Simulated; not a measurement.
**One crystal, many levels of theory: MoS2/WS2 (heterobilayer)**

Wanted: a ladder of band gaps for MoS2/WS2 (heterobilayer), cheapest first.

Program: an electronic-structure code. Level of theory: density functionals, hybrids and G0W0, plane waves, PAW. Results are calculated unless marked as measured.

## 1. Starting point

The cell holds 6 atoms: 1 Mo, 4 S and 1 W. Its edges and angles: a = 3.155 Å, b = 3.155 Å, c = 42.800 Å, α = 90.0°, β = 90.0°, γ = 120.0°. Regions: layer 1 (MoS2), 3 atoms (1 Mo and 2 S); layer 2 (WS2), 3 atoms (1 W and 2 S). Vacuum lies along c.

The structure was relaxed with PBE-D3(BJ). At the settings of the band run the largest force is still 0.11 eV/Å. The runs that relaxed it are not among those shown. Spin-orbit coupling is left out unless a step names it. The default PAW set here is soft_2. Its files were made with PBE. The Coulomb interaction is cut off across the vacuum.

## 2. PBE on the 9×9×1 mesh

Levels along a band path, at the cheap level, show where the edges lie and whether the meshes to come will hold them.

This step: DFT, PBE, plane waves, PAW.

input.yaml

```yaml
crystal:
  lattice:
    - [3.1545418407, 0.0, 0.0]
    - [-1.5772709203, 2.7319133713, 0.0]
    - [0.0, 0.0, 42.8]
  atoms:
    - { symbol: Mo, position: [0.3333333333, 0.6666666667, 0.4223355719] }
    - { symbol: S, position: [0.6666666667, 0.3333333333, 0.4589079125] }
    - { symbol: S, position: [0.6666666667, 0.3333333333, 0.3857211132] }
    - { symbol: W, position: [0.0, 0.0, 0.5774157734] }
    - { symbol: S, position: [0.6666666667, 0.3333333333, 0.6142788868] }
    - { symbol: S, position: [0.6666666667, 0.3333333333, 0.5405943044] }
  periodic: [true, true, false]
kpoints:
  mp_grid: { grid: [9, 9, 1] }
  band_path:
    path:
      - [0, 0, 0]
      - [0.5, 0, 0]
      - [0.3333333333333, 0.3333333333333, 0]
      - [0, 0, 0]
    npoints: 6
hamiltonian:
  xc: pbe
scf:
  occupations: { method: fermi_dirac, width: 0.02 }
  n_extra_bands: 6
output:
  eigenvalues: true
  forces: true
  stress: true
  write_density: true
  write_potential: true
  elf: true
  volumetric_format: npy
```

Run with:

```bash
$ dft run input.yaml --threads 3 --pin off --max-ram 64512MiB --backend cuda --events-out ev --progress --plain --runs-dir out --devices 1 --max-vram 24GiB  # rebuilt from the run's record
```

Numbers of over 12 decimals in the logs are rounded to 6 here.

Log:

```text
scf.n_extra_bands = 6 over 26 filled bands (N_el = 52.0): the run solves 32 bands
GPUs: using 1 of 1 available (devices: 1).
Engine: dft, x86_64-unknown-linux-gnu
Pseudopotentials: kind: paw
Pseudopotential: Mo, paw, valence charge 14, recommended cutoff 420 eV (normal), Mo.paw
Pseudopotential: S, paw, valence charge 6, recommended cutoff 420 eV (normal), S.paw
Pseudopotential: W, paw, valence charge 14, recommended cutoff 420 eV (normal), W.paw
Functional definition: PBE
  parameter kappa = 0.804
  parameter beta = 0.066725
  exchange = pbe_x(kappa = kappa, mu = beta*pi^2/3)
  correlation = pbe_c(beta = beta)
device memory: the entry about to start is reckoned to put 3.1 GiB on a device that reports 43.9 GiB free (of which the cap on the GPU budget leaves the run 24.0 GiB)
GPU FFT provider: cuFFT
GPU libraries: cuBLAS 13.8.2, cuFFT 12.4.0, cuSOLVER 12.3.4
Crystal: 6 atoms, lattice volume = 368.848 Å³
Basis set: ecut = 420 eV, 7127 PW (Γ), exchange–correlation on 48×48×576 points (8 copies of the dense FFT grid, shifted against one another)
Bands: 32, of which v1, the nominal top of the filled ones, is band 26 counted from 1 (25 counted from 0)
Symmetry: 6 space group operations
Space group: P3m1 (ITA 156), of the structure as read, at distance tolerance 7.2e-5 Å
k-points: 12 of 81 (time reversal used)
Non-local potential: Mo, projectors of the file, l = 0: 3, l = 1: 2, l = 2: 2, l = 3: 1
Non-local potential: S, projectors of the file, l = 0: 2, l = 1: 2, l = 2: 2
Non-local potential: W, projectors of the file, l = 0: 3, l = 1: 2, l = 2: 2, l = 3: 1
PAW form: soft (Blöchl's): semilocal exchange-correlation on the pseudo side does not see the compensation charge
PAW one-centre angular grid: Mo, 590 points (default); XC on 64 Gauss nodes
PAW one-centre angular grid: S, 110 points (default); XC on 64 Gauss nodes
PAW one-centre angular grid: W, 590 points (default); XC on 64 Gauss nodes
Initial density: superposition of atomic densities (neutral atoms: chi_scale 0, normalization atom), corrected by the library's trained network
Initial wavefunctions: pseudopotential atomic-orbital guess
GPU buffer pool allocated for 165888 grid points (all kernels)
GPU transforms: local potential and band sums: pruned to the plane-wave sphere, on 24×24×288
Functional: x = pbe(κ = 0.804, μ = 0.219515), c = pbe(β = 0.066725)
SCF iter   1: F=—  HF=-18954.179643 eV  |F-HF|=—  |Δ(HF+E_count)|=         —  Δρ=3.15e-3  dr2=6.08e-2  ethr=1.77e-3  ⟨swp⟩=17.3  Hψ=3172  notcnv=0
preconditioner: auto → Resta (q_TF=auto, 1.968 Å⁻¹)  ε∞=3.1  [insulator: Δε(μ)=1.537 eV  Ē_g=8.063 eV  σ=0.020 eV  W_gap=1.00  n_scr=26 (ndim 8)  ℏωp=11.6 eV  f_vac=0.685  D(μ)=0.00/eV (n_scr^D=0)  ε∞_Penn≈3.1  vacuum switching on, ρ_ref=4.7e-3 e/Å³]
SCF iter   2: F=—  HF=-18954.188544 eV  |F-HF|=—  |Δ(HF+E_count)|=   8.90e-3  Δρ=2.05e-3  dr2=4.09e-2  ethr=1.17e-4  ⟨swp⟩=4.6  Hψ=1061  notcnv=0
SCF iter   3: F=—  HF=-18954.186042 eV  |F-HF|=—  |Δ(HF+E_count)|=   2.50e-3  Δρ=1.27e-3  dr2=2.91e-3  ethr=7.87e-5  ⟨swp⟩=3.6  Hψ=695  notcnv=0
SCF iter   4: F=—  HF=-18954.189648 eV  |F-HF|=—  |Δ(HF+E_count)|=   3.61e-3  Δρ=6.09e-4  dr2=3.19e-3  ethr=5.60e-6  ⟨swp⟩=3.6  Hψ=972  notcnv=0
SCF iter   5: F=—  HF=-18954.189689 eV  |F-HF|=—  |Δ(HF+E_count)|=   4.13e-5  Δρ=1.61e-4  dr2=2.70e-4  ethr=5.60e-6  ⟨swp⟩=2.8  Hψ=595  notcnv=0
SCF iter   6: F=—  HF=-18954.189675 eV  |F-HF|=—  |Δ(HF+E_count)|=   1.36e-5  Δρ=7.53e-5  dr2=1.02e-4  ethr=5.20e-7  ⟨swp⟩=2.9  Hψ=836  notcnv=0  defer=2
SCF iter   7: F=—  HF=-18954.189708 eV  |F-HF|=—  |Δ(HF+E_count)|=   3.26e-5  Δρ=5.53e-5  dr2=4.44e-5  ethr=1.96e-7  ⟨swp⟩=3.0  Hψ=693  notcnv=0  defer=2
SCF iter   8: F=—  HF=-18954.189957 eV  |F-HF|=—  |Δ(HF+E_count)|=   2.49e-4  Δρ=2.26e-5  dr2=4.89e-6  ethr=8.53e-8  ⟨swp⟩=2.8  Hψ=594  notcnv=0  defer=2
SCF iter   9: F=—  HF=-18954.189957 eV  |F-HF|=—  |Δ(HF+E_count)|=   3.71e-7  Δρ=8.93e-6  dr2=8.29e-7  ethr=9.40e-9  ⟨swp⟩=3.2  Hψ=742  notcnv=0  defer=2
SCF iter  10: F=-18954.189957 eV  HF=-18954.189957 eV  |F-HF|=5.74e-9  |Δ(HF+E_count)|=   2.51e-8  Δρ=2.00e-6  dr2=2.61e-8  ethr=1.92e-10  ⟨swp⟩=21.2  Hψ=5191  notcnv=0
SCF 1 converged in 10 iterations: F = -18954.189957 eV  dr2 = 2.61e-8
[...]
device memory: the entry about to start is reckoned to put 2.7 GiB on a device that reports 43.9 GiB free (of which the cap on the GPU budget leaves the run 24.0 GiB)
NSCF: frozen V_eff on 19 k-points, pencils in batches of 32, up to order 144
SCF converged after 10 iterations
Free energy (F): -18954.189957 eV
Harris-Foulkes:  -18954.189957 eV  (|F-HF|=5.74e-9)
Internal energy: -18954.189957 eV  (E = F + TS)
E sigma→0 (E₀):  -18954.189957 eV
Fermi energy:    -4.864632 eV
--- Per-component energies (eV) ---
  E_band       = -1198.233365
  E_kinetic    = 1323.185807
  E_local      = -192540.193361  (includes V_loc(G=0)·N_el)
  E_nonlocal   = 256.529504
  E_hartree    = 95435.555199
  E_xc         = -840.954556
  E_vxc        = -820.386818  (∫ρ·V_xc dr)
  E_paw        = -14164.707654  (= ΣΔE_a)
  E_vpaw       = -288.487307  (= ΣTr[D̂ρ^β])
  E_aug_tail   = -0.000023  (compensation charges beyond the density's cutoff)
  E_ewald      = 91576.395128
  E_smearing   = -0.000000  (= −TS)
  E_closure    = 0.000000  (closes the sum)
  Σ components = -18954.189957   (vs F -18954.189957, Δ=0.00e0)
--- Forces (eV/Å), atoms counted from 1 ---
  atom   1  Mo    -0.00000000    -0.00000000    -0.05471308
  atom   2  S     -0.00000000    -0.00000000     0.00655897
  atom   3  S     -0.00000000    -0.00000000    -0.11270267
  atom   4  W     -0.00000000    -0.00000000     0.05762795
  atom   5  S      0.00000000     0.00000000     0.10859458
  atom   6  S      0.00000000     0.00000000    -0.00537680
  max |Σ_I F_I| component: 1.11e-5 eV/Å
--- 2D stress c σ (N/m, compression-positive) ---
        4.119453       0.000000       0.000000
        0.000000       4.119453       0.000000
        0.000000       0.000000       0.000000
  P = ½ c Tr σ = 4.1195 N/m
--- Band table (eV; the first three rows and the last of 12) ---
[... rows of the band table ...]
```

Elapsed: 4 s, on 1 × NVIDIA H100 80GB HBM3 (shared by 3 runs) with 3 threads of AMD EPYC 7R13 (Zen 3), shared host; peak memory 1.1 GiB; 4.5 s of CPU time.

This step gave:

* filled bands: 26
* gap: 1.429 eV
* valence top at: Γ
* conduction bottom at: K
* least direct gap: 1.551 eV
* cell height: 42.8 Å
* thickness between outer atoms: 9.782 Å
* ionisation potential (top face): 5.563 eV
* electron affinity (top face): 4.134 eV

The gap is indirect, with the least direct gap 0.12 eV higher.

## 3. PBE+SOC on the 9×9×1 mesh

Spin-orbit coupling can split or shift the edges; a non-collinear run measures by how much.

This step: DFT, PBE with spin-orbit coupling, plane waves, PAW.

input.yaml, the sections that differ from step 2:

```yaml
kpoints:
  mp_grid: { grid: [9, 9, 1] }
  band_path:
    path: [[0.0, 0.0, 0.0], [0.5, 0.0, 0.0], [0.3333333333, 0.3333333333, 0.0]]
    npoints: 1
scf:
  occupations: { method: fixed }
  n_extra_bands: 12
magnetization:
  noncollinear: true
  spin_orbit: true
output:
  eigenvalues: true
  forces: true
  stress: true
# crystal, hamiltonian: as in step 2
```

Log:

```text
[...]
GPUs: using 1 of 1 available (devices: 1).
[...]
non-collinear run that drives no moment, with spin-orbit: no starting moment large enough to seed its density (crystal.atoms[].spin), no starting occupations that ask for one, no magnetisation constraint and no magnetic field, so the semilocal B_xc is pinned to zero
[...]
GPU FFT provider: cuFFT
GPU libraries: cuBLAS 13.8.2, cuFFT 12.4.0, cuSOLVER 12.3.4
Crystal: 6 atoms, lattice volume = 368.848 Å³
Basis set: ecut = 420 eV, 7127 PW (Γ), exchange–correlation on 48×48×576 points (8 copies of the dense FFT grid, shifted against one another)
Bands: 64, of which v1, the nominal top of the filled ones, is band 52 counted from 1 (51 counted from 0)
Symmetry: 6 space group operations + 6 with time reversal
[...]
k-points: 12 of 81 (time reversal used)
[...]
site 4: m = (+0.0000, +0.0000, +0.0000) μB, |m| = 0.0000 μB  (R = 0.99 Å)
  site 5: m = (+0.0000, +0.0000, +0.0000) μB, |m| = 0.0000 μB  (R = 0.99 Å)
Free energy (F): -18979.974610 eV
[...]
Internal energy: -18979.974610 eV  (E = F + TS)
E sigma→0 (E₀):  -18979.974610 eV
Fermi energy:    -5.476719 eV
[...]
--- Forces (eV/Å), atoms counted from 1 ---
  atom   1  Mo    -0.00000000    -0.00000000    -0.05460759
  atom   2  S     -0.00000000    -0.00000000     0.00793707
  atom   3  S     -0.00000000    -0.00000000    -0.11368958
  atom   4  W     -0.00000000    -0.00000000     0.05743864
  atom   5  S      0.00000000     0.00000000     0.10530849
  atom   6  S     -0.00000000     0.00000000    -0.00240171
  max |Σ_I F_I| component: 1.47e-5 eV/Å
--- 2D stress c σ (N/m, compression-positive) ---
        4.069681       0.000000       0.000000
        0.000000       4.069681       0.000000
        0.000000       0.000000       0.000000
  P = ½ c Tr σ = 4.0697 N/m
--- Band table (eV; the first three rows and the last of 12) ---
[... rows of the band table ...]
[key lines of the parts left out:]
SCF converged after 14 iterations
Magnetization: |M| = 0.0000 μB,  M = (+0.0000, +0.0000, +0.0000) μB
```

The job ended after 8.1 s (1 × NVIDIA H100 80GB HBM3 (shared by 3 runs) with 3 threads; peak memory 1.1 GiB; 13 s of CPU time).

This step gave:

```
gap                             : 1.331 eV
valence top at                  : K
conduction bottom at            : K
least direct gap                : 1.331 eV
cell height                     : 42.8 Å
thickness between outer atoms   : 9.782 Å
ionisation potential (top face) : 5.467 eV
electron affinity (top face)    : 4.137 eV
```

The gap stands −0.10 eV against PBE, and the valence top moves to (0.333, 0.333, 0.000).

## 4. HSE06 on the 9×9×1 mesh

The screened hybrid is the usual rung above semilocal functionals: a quarter of exact exchange, cut off beyond a few ångström.

This step: DFT, HSE06, plane waves, PAW.

input.yaml, as its differences from that of step 3:

```diff
@@ -19,12 +19,11 @@
 hamiltonian:
-  xc: pbe
+  xc: hse06
 scf:
   occupations: { method: fixed }
-  n_extra_bands: 12
-magnetization:
-  noncollinear: true
-  spin_orbit: true
+  n_extra_bands: 6
 output:
   eigenvalues: true
-  forces: true
-  stress: true
+  write_density: true
+  write_potential: true
+  elf: true
+  volumetric_format: npy
```

Log:

```text
[...]
GPUs: using 1 of 1 available (devices: 1).
[...]
davidson cushion auto → on  (no smearing: the cushion is to keep the highest requested band from converging to the state above it; pin scf.eigensolver.cushion to override)
[...]
GPU FFT provider: cuFFT
GPU libraries: cuBLAS 13.8.2, cuFFT 12.4.0, cuSOLVER 12.3.4
Crystal: 6 atoms, lattice volume = 368.848 Å³
Basis set: ecut = 420 eV, 7127 PW (Γ)
[...]
Free energy (F): -18959.249712 eV
Frozen-core exchange: fock
[...]
Internal energy: -18959.249712 eV  (E = F + TS)
E sigma→0 (E₀):  -18959.249712 eV
Fermi energy:    -6.009227 eV
[...]
--- Band table (eV; the first three rows and the last of 12) ---
[... rows of the band table ...]
  the weakly bound empty levels are not read free of the cell's end (exact_exchange)
```

Run time: 29 s. Hardware: 1 × NVIDIA H100 80GB HBM3 (shared by 3 runs) with 3 threads; peak memory 2 GiB; 49 s of CPU time.

Numbers from this step:

```yaml
gap: 1.911 eV
valence_top_at: Γ
conduction_bottom_at: K
least_direct_gap: 1.999 eV
ionisation_potential_top_face: 6.004 eV
electron_affinity_top_face: 4.092 eV
```

The gap stands +0.48 eV against PBE.

## 5. G0W0@PBE, 9×9×1 mesh, 599 empty bands, screening to 80 eV

G0W0 replaces the xc potential by the self-energy, built once from these orbitals. Only a window of levels is corrected, while the sums run over the empty bands that the input names.

This step: G0W0 on PBE, plane waves, PAW.

input.yaml, as its differences from that of step 4:

```diff
@@ -15,15 +15,12 @@
   mp_grid: { grid: [9, 9, 1] }
-  band_path:
-    path: [[0.0, 0.0, 0.0], [0.5, 0.0, 0.0], [0.3333333333, 0.3333333333, 0.0]]
-    npoints: 1
 hamiltonian:
-  xc: hse06
+  xc: pbe
 scf:
   occupations: { method: fixed }
-  n_extra_bands: 6
-output:
-  eigenvalues: true
-  write_density: true
-  write_potential: true
-  elf: true
-  volumetric_format: npy
+  convergence: { dr2_threshold: 1.0e-10 }
+gw:
+  n_empty_bands: 599
+  ecut_chi: 80.0
+  qp_bands: [v2, c2]
+  qp_kpoints: band_edges
+  screening: { model: contour_deformation }
```

Log:

```text
GPUs: using 1 of 1 available (devices: 1).
[...]
GPU FFT provider: cuFFT
GPU libraries: cuBLAS 13.8.2, cuFFT 12.4.0, cuSOLVER 12.3.4
Crystal: 6 atoms, lattice volume = 368.848 Å³
Basis set: ecut = 420 eV, 7127 PW (Γ)
Bands: 32, of which v1, the nominal top of the filled ones, is band 26 counted from 1 (25 counted from 0)
[... 1 set-up line as in the run before ...]
[...]
k-points: 12 of 81 (time reversal used)
[...]
1    28     -3.2793   -13.7142    -4.0854   -18.4864  0.7326    -2.5803    -2.5925  root
[...]
11    25     -5.9169   -19.2545     0.4616   -18.8599  0.7299    -5.8499    -5.8499  root
    11    26     -5.6946   -18.8241     0.5218   -18.1462  0.7471    -5.8512    -5.8508  root
    11    27     -4.1431   -16.2034    -3.6594   -20.5766  0.7263    -3.4182    -3.4295  root
    11    28     -3.7533   -15.8531    -3.5577   -19.9388  0.7471    -3.2200    -3.2253  root
[key lines of the parts left out:]
SCF converged after 15 iterations
Free energy (F): -18954.189994 eV
Fermi energy:    -5.571919 eV
```

It took 75 s on 1 × NVIDIA H100 80GB HBM3 (shared by 3 runs) with 3 threads; peak memory 3 GiB; 2.1 min of CPU time.

This step gave:

* bands summed: 625
* plane waves in the screening matrix: 567
* G0W0 gap on the mesh: 2.261 eV
* k of the valence top: 0, 0, 0
* k of the conduction bottom: 0.3333, 0.3333, 0
* starting gap on the mesh: 1.429 eV
* least direct G0W0 gap on the computed points: 2.420 eV

The gap on the mesh goes from 1.43 eV to 2.26 eV, a correction of +0.83 eV. Between the two edge states, bare exchange in place of the xc potential would open the gap by 5.29 eV, and correlation takes back 4.46 eV.

## 6. Gap and cost by level

Times are wall times on 1 × NVIDIA H100 80GB HBM3 (shared by 3 runs) with 3 threads of AMD EPYC 7R13 (Zen 3), shared host, good to a factor of about two. G0W0 rows are gaps on the mesh, lowered by the amount that the mesh misses the start's edges, a rough step that assumes the same correction there, and left as they are where G0W0 moved an edge. Each GW time includes its own self-consistent start, and the row with a band path holds that path's cost.

```csv
level,mesh,"empty bands, cutoff",gap (eV),least direct gap (eV),time
PBE,9×9×1,-,1.43,1.55,4 s
PBE+SOC,9×9×1,-,1.33,1.33,8.1 s
HSE06,9×9×1,-,1.91,2.00,29 s
G0W0@PBE,9×9×1,"599, 80 eV",2.26,-,75 s
```

## 7. Summary of results

```
PBE              : 1.43 eV
PBE+SOC          : 1.33 eV
HSE06            : 1.91 eV
G0W0@PBE         : 2.26 eV (625 bands)
how G0W0 is read : gap on the mesh, lowered by the amount that the mesh misses the start's edges, a rough step that assumes the same correction there
known limits     : not at the basis limit; coarse mesh for a sheet; no spin-orbit coupling
```

**Reading.** No functional comes within 0.25 eV of G0W0@PBE. Of the functionals, HSE06 lies nearest G0W0@PBE (−0.35 eV), at 0.39 times its time. Spin-orbit coupling changes the PBE gap by −0.10 eV; only rows marked SOC hold it. Bands and cutoff are finite, so the gap is not at the basis limit. The miss can reach some tenths of an eV and take either sign; the mesh is an error of its own. The mesh in the plane is coarse for a sheet; gap and any exciton binding can still move on denser ones.

[Paths, hosts, dates, memory and timing lines, banners, echoed tables and standing remarks are left out of the program output.]

[Logs are printed without paths, hosts, clocks, repeated set-up lines and the standing remarks that a program may print on its own settings, such as how far it seeks lower states.]

[Runs of the session that timed out or met a known fault of the program may be left out.]

[Cells called generated may have been cut or substituted from an entry of the Crystallography Open Database or the Materials Project.]

[Hosts, paths, dates, database ids (printed as entryN), source tags and the programs' standing remarks are cut or masked in the printed files.]
